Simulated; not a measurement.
# Superlattices: CdHgTe2 by DFT and G0W0, part 3 of 3

Wanted: a short ladder of methods on each member of a series (CdHgTe2; superlattices).

LDA, HSE06 and G0W0, plane waves, PAW. Known limits of the many-body steps: not at the basis limit; no spin-orbit coupling; coarse k mesh.

So far. Step 9 (CdHgTe2, (CdTe)3(HgTe)3 along [001]: G0W0): The gap on the mesh goes from 0.80 eV to 0.92 eV, a correction of +0.12 eV. Between the two edge states, bare exchange in place of the xc potential would open the gap by 4.55 eV, and correlation takes back 4.43 eV. Step 10 (CdHgTe2, (CdTe)3(HgTe)3 along [001]: HSE06): The gap stands +0.80 eV against LDA.

The structure was built from a prototype and need not be the compound's stable phase.

In doubt: masses and optical values from hybrid runs of this build are listed as unsure, which bears on the screening that GW takes from such a start.

**11. CdHgTe2, (CdTe)4(HgTe)4 along [001]: LDA**

This step: DFT, LDA, plane waves, PAW.

Input file input.yaml:

```yaml
crystal:
  lattice:
    - [4.546405897, 0.0, 0.0]
    - [0.0, 4.5461309037, 0.0]
    - [0.0, 0.0, 25.6399755188]
  atoms:
    - { symbol: Cd, position: [0.0, 0.0, 0.0314133624] }
    - { symbol: Te, position: [0.5, 0.0, 0.0936549246] }
    - { symbol: Cd, position: [0.5, 0.5, 0.1559111401] }
    - { symbol: Te, position: [0.0, 0.5, 0.2181290218] }
    - { symbol: Cd, position: [0.0, 0.0, 0.2803515577] }
    - { symbol: Te, position: [0.5, 0.0, 0.3425889828] }
    - { symbol: Cd, position: [0.5, 0.5, 0.404820466] }
    - { symbol: Te, position: [0.0, 0.5, 0.4669417116] }
    - { symbol: Hg, position: [0.0, 0.0, 0.5298314794] }
    - { symbol: Te, position: [0.5, 0.0, 0.5925541203] }
    - { symbol: Hg, position: [0.5, 0.5, 0.6552897646] }
    - { symbol: Te, position: [0.0, 0.5, 0.7180730406] }
    - { symbol: Hg, position: [0.0, 0.0, 0.7808664128] }
    - { symbol: Te, position: [0.5, 0.0, 0.84360514] }
    - { symbol: Hg, position: [0.5, 0.5, 0.90635131] }
    - { symbol: Te, position: [0.0, 0.5, 0.9692585258] }
kpoints:
  mp_grid: { grid: [6, 6, 2] }
  band_path:
    path:
      - [[0.0, 0.0, 0.0], [0.5, 0.0, 0.0], [0.5, 0.5, 0.0], [0.0, 0.5, 0.0], [0.0, 0.0, 0.0], [0.0, 0.0, 0.5], [0.5, 0.0, 0.5], [0.5, 0.5, 0.5], [0.0, 0.5, 0.5], [0.0, 0.0, 0.5]]
      - [[0.5, 0.0, 0.0], [0.5, 0.0, 0.5]]
      - [[0.0, 0.5, 0.0], [0.0, 0.5, 0.5]]
      - [[0.5, 0.5, 0.0], [0.5, 0.5, 0.5]]
    npoints: 10
hamiltonian:
  xc: lda
scf:
  occupations: { method: fermi_dirac, width: 0.02 }
  n_extra_bands: 9
output:
  eigenvalues: true
  write_density: true
  write_potential: true
  elf: true
  volumetric_format: npy
```

Run with:

```
$ dft run input.yaml --threads 3 --pin off --max-ram 92160MiB --backend cuda --events-out ev --progress --plain --runs-dir out --devices 1 --max-vram 13GiB
```

Numbers of over 12 decimals in the logs are rounded to 6 here.

Log:

```text
[...]
GPUs: using 1 of 1 available (devices: 1).
[...]
GPU FFT provider: cuFFT
GPU libraries: cuBLAS 13.8.2, cuFFT 12.4.0, cuSOLVER 12.3.4
Crystal: 16 atoms, lattice volume = 529.941 Å³
Basis set: ecut = 420 eV, 10349 PW (Γ)
Bands: 153, of which v1, the nominal top of the filled ones, is band 144 counted from 1 (143 counted from 0)
Symmetry: 4 space group operations
[...]
k-points: 32 of 72
[...]
--- Band table (eV; the first three rows and the last of 32) ---
  k-point 0: bands = [... 140 lower, 7.6973, 7.9877, 8.1318, 8.1798, 8.1801, 9.5642, 9.6810, 10.1451, ... 5 higher]
  k-point 1: bands = [... 140 lower, 7.8837, 7.8840, 8.1373, 8.1376, 8.6545, 9.0640, 10.1113, 10.1278, ... 5 higher]
  k-point 2: bands = [... 140 lower, 7.6740, 7.7723, 7.8340, 8.0839, 9.1305, 9.4273, 9.7131, 10.2966, ... 5 higher]
  k-point 31: bands = [... 140 lower, 5.8932, 5.9032, 5.9135, 5.9137, 10.2908, 10.2913, 10.5452, 10.5723, ... 5 higher]
[key lines of the parts left out:]
SCF converged after 8 iterations
Free energy (F): -141182.750937 eV
Fermi energy:    8.188953 eV
```

The job ended after 39 s (1 × NVIDIA H100 80GB HBM3 (shared by 6 runs) with 3 threads of AMD EPYC 7R13 (Zen 3), shared host; peak memory 1.9 GiB; 64 s of CPU time).

Numbers from this step:

```
gap                  : -4.94e-4 eV
valence top at       : Γ
conduction bottom at : k = (0.000, 0.000, 0.050)
least direct gap     : 3.39e-4 eV
```

At this level the bands touch or overlap.

Electronic bands along the path, in eV, zero at the top of the highest nominally filled band:

```csv
point,band 141,band 142,band 143,band 144,band 145,band 146,band 147,band 148
Γ,-0.48,-0.19,-0.05,0.00,0.00,1.38,1.50,1.97
halfway,-0.56,-0.55,-0.54,-0.22,1.07,1.13,1.73,1.91
X,-0.91,-0.89,-0.89,-0.88,0.94,0.96,1.72,1.73
halfway,-1.66,-1.66,-1.52,-1.51,2.24,2.24,2.30,2.31
S,-2.23,-2.23,-2.22,-2.22,2.05,2.05,2.26,2.27
halfway,-1.66,-1.66,-1.52,-1.51,2.24,2.24,2.30,2.31
Y,-0.91,-0.89,-0.89,-0.88,0.94,0.96,1.72,1.73
halfway,-0.56,-0.55,-0.54,-0.22,1.07,1.13,1.72,1.91
Γ,-0.48,-0.19,-0.05,0.00,0.00,1.38,1.50,1.97
halfway,-0.37,-0.36,-0.02,-0.02,0.25,1.11,1.75,1.96
Z,-0.30,-0.30,-0.04,-0.04,0.47,0.88,1.93,1.95
halfway,-0.71,-0.66,-0.46,-0.24,1.13,1.22,1.59,1.77
U,-0.91,-0.89,-0.89,-0.88,1.05,1.08,1.48,1.48
halfway,-1.61,-1.59,-1.52,-1.51,2.25,2.25,2.32,2.33
R,-2.29,-2.28,-2.27,-2.27,2.11,2.11,2.37,2.39
halfway,-1.61,-1.59,-1.52,-1.51,2.25,2.25,2.32,2.33
T,-0.91,-0.89,-0.89,-0.88,1.05,1.07,1.48,1.48
halfway,-0.71,-0.66,-0.46,-0.24,1.13,1.22,1.59,1.77
Z,-0.30,-0.30,-0.04,-0.04,0.47,0.88,1.93,1.95
jump to X,-0.91,-0.89,-0.89,-0.88,0.94,0.96,1.72,1.73
halfway,-0.91,-0.89,-0.89,-0.88,0.99,1.01,1.59,1.59
U,-0.91,-0.89,-0.89,-0.88,1.05,1.08,1.48,1.48
jump to Y,-0.91,-0.89,-0.89,-0.88,0.94,0.96,1.72,1.73
halfway,-0.91,-0.89,-0.89,-0.88,0.99,1.01,1.59,1.59
T,-0.91,-0.89,-0.89,-0.88,1.05,1.07,1.48,1.48
jump to S,-2.23,-2.23,-2.22,-2.22,2.05,2.05,2.26,2.27
```

The cell holds 16 atoms: 4 Cd, 8 Te and 4 Hg. Cell: a = 4.546 Å, b = 4.546 Å, c = 25.640 Å, α = 90.0°, β = 90.0°, γ = 90.0°. It derives from CdTe. Regions: CdTe, 8 atoms (4 Cd and 4 Te); HgTe, 8 atoms (4 Hg and 4 Te). The structure's axis is c.

The structure was relaxed with LDA.

**12. CdHgTe2, (CdTe)4(HgTe)4 along [001]: HSE06**

This step: DFT, HSE06, plane waves, PAW.

input.yaml, as its differences from that of step 11:

```diff
@@ -23,14 +23,7 @@
 kpoints:
-  mp_grid: { grid: [6, 6, 2] }
-  band_path:
-    path:
-      - [[0.0, 0.0, 0.0], [0.5, 0.0, 0.0], [0.5, 0.5, 0.0], [0.0, 0.5, 0.0], [0.0, 0.0, 0.0], [0.0, 0.0, 0.5], [0.5, 0.0, 0.5], [0.5, 0.5, 0.5], [0.0, 0.5, 0.5], [0.0, 0.0, 0.5]]
-      - [[0.5, 0.0, 0.0], [0.5, 0.0, 0.5]]
-      - [[0.0, 0.5, 0.0], [0.0, 0.5, 0.5]]
-      - [[0.5, 0.5, 0.0], [0.5, 0.5, 0.5]]
-    npoints: 10
+  mp_grid: { grid: [4, 4, 2] }
 hamiltonian:
-  xc: lda
+  xc: hse06
 scf:
-  occupations: { method: fermi_dirac, width: 0.02 }
+  occupations: { method: fermi_dirac, width: 0.03 }
   n_extra_bands: 9
@@ -38,5 +31 @@
   eigenvalues: true
-  write_density: true
-  write_potential: true
-  elf: true
-  volumetric_format: npy
```

Log:

```text
[...]
GPUs: using 1 of 1 available (devices: 1).
[...]
GPU FFT provider: cuFFT
GPU libraries: cuBLAS 13.8.2, cuFFT 12.4.0, cuSOLVER 12.3.4
Crystal: 16 atoms, lattice volume = 529.941 Å³
Basis set: ecut = 420 eV, 10349 PW (Γ)
Bands: 153, of which v1, the nominal top of the filled ones, is band 144 counted from 1 (143 counted from 0)
Symmetry: 4 space group operations
[...]
k-points: 18 of 32
[...]
Fermi energy:    8.462177 eV
[...]
--- Band table (eV; the first three rows and the last of 18) ---
  k-point 0: bands = [... 140 lower, 7.5502, 8.0287, 8.0758, 8.0762, 8.8171, 10.2410, 10.4248, 10.8485, ... 5 higher]
  k-point 1: bands = [... 140 lower, 7.7221, 7.7225, 8.0407, 8.0411, 9.1819, 9.7472, 10.8113, 10.8426, ... 5 higher]
  k-point 2: bands = [... 140 lower, 7.4745, 7.4776, 7.5096, 7.8396, 9.9917, 10.0753, 10.6920, 10.9029, ... 5 higher]
  k-point 17: bands = [... 140 lower, 5.6435, 5.6490, 5.6552, 5.6553, 10.9914, 10.9921, 11.1884, 11.2228, ... 5 higher]
[key lines of the parts left out:]
Free energy (F): -144180.345814 eV
```

Run time: 1.8 min. Hardware: 1 × NVIDIA H100 80GB HBM3 (shared by 6 runs) with 3 threads; peak memory 3.9 GiB.

Numbers from this step:

* gap: 0.7408 eV
* valence top at: k = Γ
* conduction bottom at: k = Γ
* least direct gap: 0.7408 eV

The gap stands +0.74 eV against LDA.

**13. CdHgTe2, (CdTe)6(HgTe)6 along [001]: LDA**

This step: DFT, LDA, plane waves, PAW.

Input file input.yaml:

```yaml
crystal:
  lattice:
    - [4.5455205886, 0.0, 0.0]
    - [0.0, 4.5456150496, 0.0]
    - [0.0, 0.0, 38.4752889394]
  atoms:
    - { symbol: Cd, position: [0.0, 0.0, 0.0210655447] }
    - { symbol: Te, position: [0.5, 0.0, 0.0625312368] }
    - { symbol: Cd, position: [0.5, 0.5, 0.1040665662] }
    - { symbol: Te, position: [0.0, 0.5, 0.1455337765] }
    - { symbol: Cd, position: [0.0, 0.0, 0.1870373213] }
    - { symbol: Te, position: [0.5, 0.0, 0.2285204279] }
    - { symbol: Cd, position: [0.5, 0.5, 0.2699998532] }
    - { symbol: Te, position: [0.0, 0.5, 0.3114987221] }
    - { symbol: Cd, position: [0.0, 0.0, 0.3529529096] }
    - { symbol: Te, position: [0.5, 0.0, 0.3944780008] }
    - { symbol: Cd, position: [0.5, 0.5, 0.4359262383] }
    - { symbol: Te, position: [0.0, 0.5, 0.47738349] }
    - { symbol: Hg, position: [0.0, 0.0, 0.5192662644] }
    - { symbol: Te, position: [0.5, 0.0, 0.5611299714] }
    - { symbol: Hg, position: [0.5, 0.5, 0.602895194] }
    - { symbol: Te, position: [0.0, 0.5, 0.6447922575] }
    - { symbol: Hg, position: [0.0, 0.0, 0.6865991105] }
    - { symbol: Te, position: [0.5, 0.0, 0.7284586365] }
    - { symbol: Hg, position: [0.5, 0.5, 0.7703160451] }
    - { symbol: Te, position: [0.0, 0.5, 0.8121329573] }
    - { symbol: Hg, position: [0.0, 0.0, 0.8540383823] }
    - { symbol: Te, position: [0.5, 0.0, 0.8958149231] }
    - { symbol: Hg, position: [0.5, 0.5, 0.9376918285] }
    - { symbol: Te, position: [0.0, 0.5, 0.9795918516] }
kpoints:
  mp_grid: { grid: [6, 6, 1] }
  band_path:
    path:
      - [[0.0, 0.0, 0.0], [0.5, 0.0, 0.0], [0.5, 0.5, 0.0], [0.0, 0.5, 0.0], [0.0, 0.0, 0.0], [0.0, 0.0, 0.5], [0.5, 0.0, 0.5], [0.5, 0.5, 0.5], [0.0, 0.5, 0.5], [0.0, 0.0, 0.5]]
      - [[0.5, 0.0, 0.0], [0.5, 0.0, 0.5]]
      - [[0.0, 0.5, 0.0], [0.0, 0.5, 0.5]]
      - [[0.5, 0.5, 0.0], [0.5, 0.5, 0.5]]
    npoints: 10
hamiltonian:
  xc: lda
scf:
  occupations: { method: fermi_dirac, width: 0.02 }
  n_extra_bands: 12
output:
  eigenvalues: true
  write_density: true
  write_potential: true
  elf: true
  volumetric_format: npy
```

Log:

```text
[...]
GPUs: using 1 of 1 available (devices: 1).
[...]
GPU FFT provider: cuFFT
GPU libraries: cuBLAS 13.8.2, cuFFT 12.4.0, cuSOLVER 12.3.4
Crystal: 24 atoms, lattice volume = 794.984 Å³
Basis set: ecut = 420 eV, 15545 PW (Γ)
Bands: 228, of which v1, the nominal top of the filled ones, is band 216 counted from 1 (215 counted from 0)
Symmetry: 4 space group operations
[...]
k-points: 16 of 36
[...]
--- Band table (eV; the first three rows and the last of 16) ---
  k-point 0: bands = [... 212 lower, 7.9432, 8.0032, 8.1294, 8.2094, 8.2094, 9.0852, 9.2169, 9.9612, ... 8 higher]
  k-point 1: bands = [... 212 lower, 7.8725, 7.8849, 7.9143, 8.1115, 9.0580, 9.1918, 9.5502, 9.8070, ... 8 higher]
  k-point 2: bands = [... 212 lower, 7.4184, 7.5281, 7.6641, 7.7908, 9.1531, 9.1676, 9.5748, 9.6139, ... 8 higher]
  k-point 15: bands = [... 212 lower, 5.9465, 5.9503, 5.9533, 5.9534, 10.1906, 10.1910, 10.4195, 10.4301, ... 8 higher]
[key lines of the parts left out:]
SCF converged after 8 iterations
Free energy (F): -211774.135902 eV
Fermi energy:    8.211155 eV
```

The job ended after 42 s (1 × NVIDIA H100 80GB HBM3 (shared by 6 runs) with 3 threads; peak memory 2.1 GiB; 49 s of CPU time).

Numbers from this step:

```yaml
gap: -5.75e-4 eV
valence_top_at: Γ
conduction_bottom_at: k = (0.000, 0.000, 0.100)
least_direct_gap: 5.30e-5 eV
```

At this level the bands touch or overlap.

Electronic bands along the path, in eV, zero at the top of the highest nominally filled band:

```csv
point,band 213,band 214,band 215,band 216,band 217,band 218,band 219,band 220
Γ,-0.27,-0.21,-0.08,0.00,0.00,0.88,1.01,1.75
halfway,-0.61,-0.54,-0.41,-0.23,1.00,1.05,1.24,1.55
X,-0.93,-0.93,-0.93,-0.92,0.85,0.86,1.33,1.34
halfway,-1.61,-1.61,-1.54,-1.53,2.20,2.20,2.23,2.23
S,-2.26,-2.26,-2.26,-2.26,1.98,1.98,2.21,2.22
halfway,-1.61,-1.61,-1.54,-1.53,2.20,2.20,2.23,2.23
Y,-0.93,-0.93,-0.92,-0.92,0.85,0.86,1.33,1.34
halfway,-0.61,-0.54,-0.41,-0.23,1.00,1.06,1.24,1.55
Γ,-0.27,-0.21,-0.08,0.00,0.00,0.88,1.01,1.75
halfway,-0.24,-0.24,0.00,0.00,0.08,0.71,1.18,1.62
Z,-0.22,-0.22,-0.01,-0.01,0.20,0.59,1.37,1.45
halfway,-0.58,-0.56,-0.39,-0.23,0.97,1.05,1.28,1.61
U,-0.93,-0.93,-0.93,-0.92,0.87,0.88,1.25,1.26
halfway,-1.60,-1.60,-1.54,-1.53,2.20,2.20,2.23,2.23
R,-2.29,-2.29,-2.27,-2.27,1.99,1.99,2.23,2.23
halfway,-1.60,-1.60,-1.54,-1.53,2.19,2.20,2.23,2.23
T,-0.93,-0.93,-0.92,-0.92,0.87,0.88,1.25,1.26
halfway,-0.58,-0.56,-0.39,-0.23,0.97,1.05,1.28,1.61
Z,-0.22,-0.22,-0.01,-0.01,0.20,0.59,1.37,1.45
jump to X,-0.93,-0.93,-0.93,-0.92,0.85,0.86,1.33,1.34
halfway,-0.93,-0.93,-0.93,-0.92,0.86,0.87,1.29,1.30
U,-0.93,-0.93,-0.93,-0.92,0.87,0.88,1.25,1.26
jump to Y,-0.93,-0.93,-0.92,-0.92,0.85,0.86,1.33,1.34
halfway,-0.93,-0.93,-0.92,-0.92,0.86,0.87,1.29,1.30
T,-0.93,-0.93,-0.92,-0.92,0.87,0.88,1.25,1.26
jump to S,-2.26,-2.26,-2.26,-2.26,1.98,1.98,2.21,2.22
```

The cell holds 24 atoms: 6 Cd, 12 Te and 6 Hg. Cell: a = 4.546 Å, b = 4.546 Å, c = 38.475 Å, α = 90.0°, β = 90.0°, γ = 90.0°. It derives from CdTe. Regions: CdTe, 12 atoms (6 Cd and 6 Te); HgTe, 12 atoms (6 Hg and 6 Te). The structure's axis is c.

The structure was relaxed with LDA.

**14. CdHgTe2, (CdTe)6(HgTe)6 along [001]: HSE06**

This step: DFT, HSE06, plane waves, PAW.

input.yaml, as its differences from that of step 13:

```diff
@@ -31,14 +31,7 @@
 kpoints:
-  mp_grid: { grid: [6, 6, 1] }
-  band_path:
-    path:
-      - [[0.0, 0.0, 0.0], [0.5, 0.0, 0.0], [0.5, 0.5, 0.0], [0.0, 0.5, 0.0], [0.0, 0.0, 0.0], [0.0, 0.0, 0.5], [0.5, 0.0, 0.5], [0.5, 0.5, 0.5], [0.0, 0.5, 0.5], [0.0, 0.0, 0.5]]
-      - [[0.5, 0.0, 0.0], [0.5, 0.0, 0.5]]
-      - [[0.0, 0.5, 0.0], [0.0, 0.5, 0.5]]
-      - [[0.5, 0.5, 0.0], [0.5, 0.5, 0.5]]
-    npoints: 10
+  mp_grid: { grid: [4, 4, 1] }
 hamiltonian:
-  xc: lda
+  xc: hse06
 scf:
-  occupations: { method: fermi_dirac, width: 0.02 }
+  occupations: { method: fermi_dirac, width: 0.03 }
   n_extra_bands: 12
```

Log:

```text
[...]
GPUs: using 1 of 1 available (devices: 1).
[...]
GPU FFT provider: cuFFT
GPU libraries: cuBLAS 13.8.2, cuFFT 12.4.0, cuSOLVER 12.3.4
Crystal: 24 atoms, lattice volume = 794.984 Å³
Basis set: ecut = 420 eV, 15545 PW (Γ)
Bands: 228, of which v1, the nominal top of the filled ones, is band 216 counted from 1 (215 counted from 0)
Symmetry: 4 space group operations
[...]
k-points: 9 of 16
[...]
Fermi energy:    8.467118 eV
[...]
--- Band table (eV; the first three rows and the last of 9) ---
  k-point 0: bands = [... 212 lower, 7.8298, 8.0471, 8.1476, 8.1476, 8.7653, 9.7058, 9.9279, 10.6956, ... 8 higher]
  k-point 1: bands = [... 212 lower, 7.5060, 7.5108, 7.6776, 7.9047, 9.9650, 10.0396, 10.2111, 10.5657, ... 8 higher]
  k-point 2: bands = [... 212 lower, 7.1441, 7.1535, 7.1647, 7.1664, 9.8400, 9.8517, 10.3063, 10.3197, ... 8 higher]
  k-point 8: bands = [... 212 lower, 5.6987, 5.7020, 5.7080, 5.7081, 10.9050, 10.9054, 11.0434, 11.0585, ... 8 higher]
[key lines of the parts left out:]
Free energy (F): -216270.525634 eV
```

Elapsed: 2.1 min, on 1 × NVIDIA H100 80GB HBM3 (shared by 6 runs) with 3 threads; peak memory 4.6 GiB.

Numbers from this step:

```yaml
gap: 0.6176 eV
valence_top_at: k = Γ
conduction_bottom_at: k = Γ
least_direct_gap: 0.6176 eV
```

The gap stands +0.62 eV against LDA.

**15. The series together**

Gaps in eV; G0W0 is the gap on the mesh, lowered by the amount that the mesh misses the start's edges, a rough step that assumes the same correction there; * marks bindings not settled in the k mesh.

```csv
member,atoms,space group,LDA,HSE06,spin-orbit change,G0W0,exciton binding,GW time
"CdHgTe2, (CdTe)1(HgTe)1 along [001]",4,P-4m2,0.00,0.87,-,0.98,-,73 s
"CdHgTe2, (CdTe)2(HgTe)2 along [001]",8,P-4m2,0.00,0.85,-,0.94,-,2.7 min
"CdHgTe2, (CdTe)3(HgTe)3 along [001]",12,Pmm2,0.00,0.80,-,0.92,-,15 min
"CdHgTe2, (CdTe)4(HgTe)4 along [001]",16,Pmm2,0.00,0.74,-,-,-,-
"CdHgTe2, (CdTe)6(HgTe)6 along [001]",24,Pmm2,0.00,0.62,-,-,-,-
```

**16. Outcome**

* CdHgTe2, (CdTe)1(HgTe)1 along [001]: LDA 0.00, HSE06 0.87, G0W0 0.98 eV
* CdHgTe2, (CdTe)2(HgTe)2 along [001]: LDA 0.00, HSE06 0.85, G0W0 0.94 eV
* CdHgTe2, (CdTe)3(HgTe)3 along [001]: LDA 0.00, HSE06 0.80, G0W0 0.92 eV
* CdHgTe2, (CdTe)4(HgTe)4 along [001]: LDA 0.00, HSE06 0.74 eV
* CdHgTe2, (CdTe)6(HgTe)6 along [001]: LDA 0.00, HSE06 0.62 eV

**Reading.** G0W0 lies +0.10 to +0.12 eV from HSE06 over the members, a nearly fixed distance. The G0W0 correction on the mesh lies between +0.10 and +0.12 eV for the least gap; direct gaps can shift otherwise. No sound G0W0 result stands for (CdTe)4(HgTe)4 along [001] and (CdTe)6(HgTe)6 along [001]: the run was not made, did not end or was set aside. The structures are generated and relaxed with symmetry kept; the mixed members are model cells. Bands and cutoff are finite, so the gap is not at the basis limit. The miss can reach some tenths of an eV and take either sign; the mesh is an error of its own. For (CdTe)1(HgTe)1 along [001]: the 4×4×4 mesh is coarse for this cell (its supercell is 18 Å along the shortest edge). The RPA ε∞ on it, from the HSE06 start, is 13.90, 15.19 and 15.20; such meshes misread the long-range screening, most where the gap is narrow. The many-body steps are scalar-relativistic: spin-orbit coupling is not in them. For (CdTe)2(HgTe)2 along [001]: the 4×4×2 mesh is coarse for this cell (its supercell is 18 Å along the shortest edge). The RPA ε∞ on it, from the HSE06 start, is 14.24 and 15.55; such meshes misread the long-range screening, most where the gap is narrow. For (CdTe)3(HgTe)3 along [001]: the 4×4×2 mesh is coarse for this cell (its supercell is 18 Å along the shortest edge). The RPA ε∞ on it, from the HSE06 start, is 11.65 and 14.01; such meshes misread the long-range screening, most where the gap is narrow.

[Paths, hosts, dates, memory and timing lines, banners, echoed tables and standing remarks are left out of the program output.]

[Logs are printed without paths, hosts, clocks, repeated set-up lines and the standing remarks that a program may print on its own settings, such as how far it seeks lower states.]

[Runs of the session that timed out or met a known fault of the program may be left out.]

[Cells called generated may have been cut or substituted from an entry of the Crystallography Open Database or the Materials Project.]

[Hosts, paths, dates, database ids (printed as entryN), source tags and the programs' standing remarks are cut or masked in the printed files.]
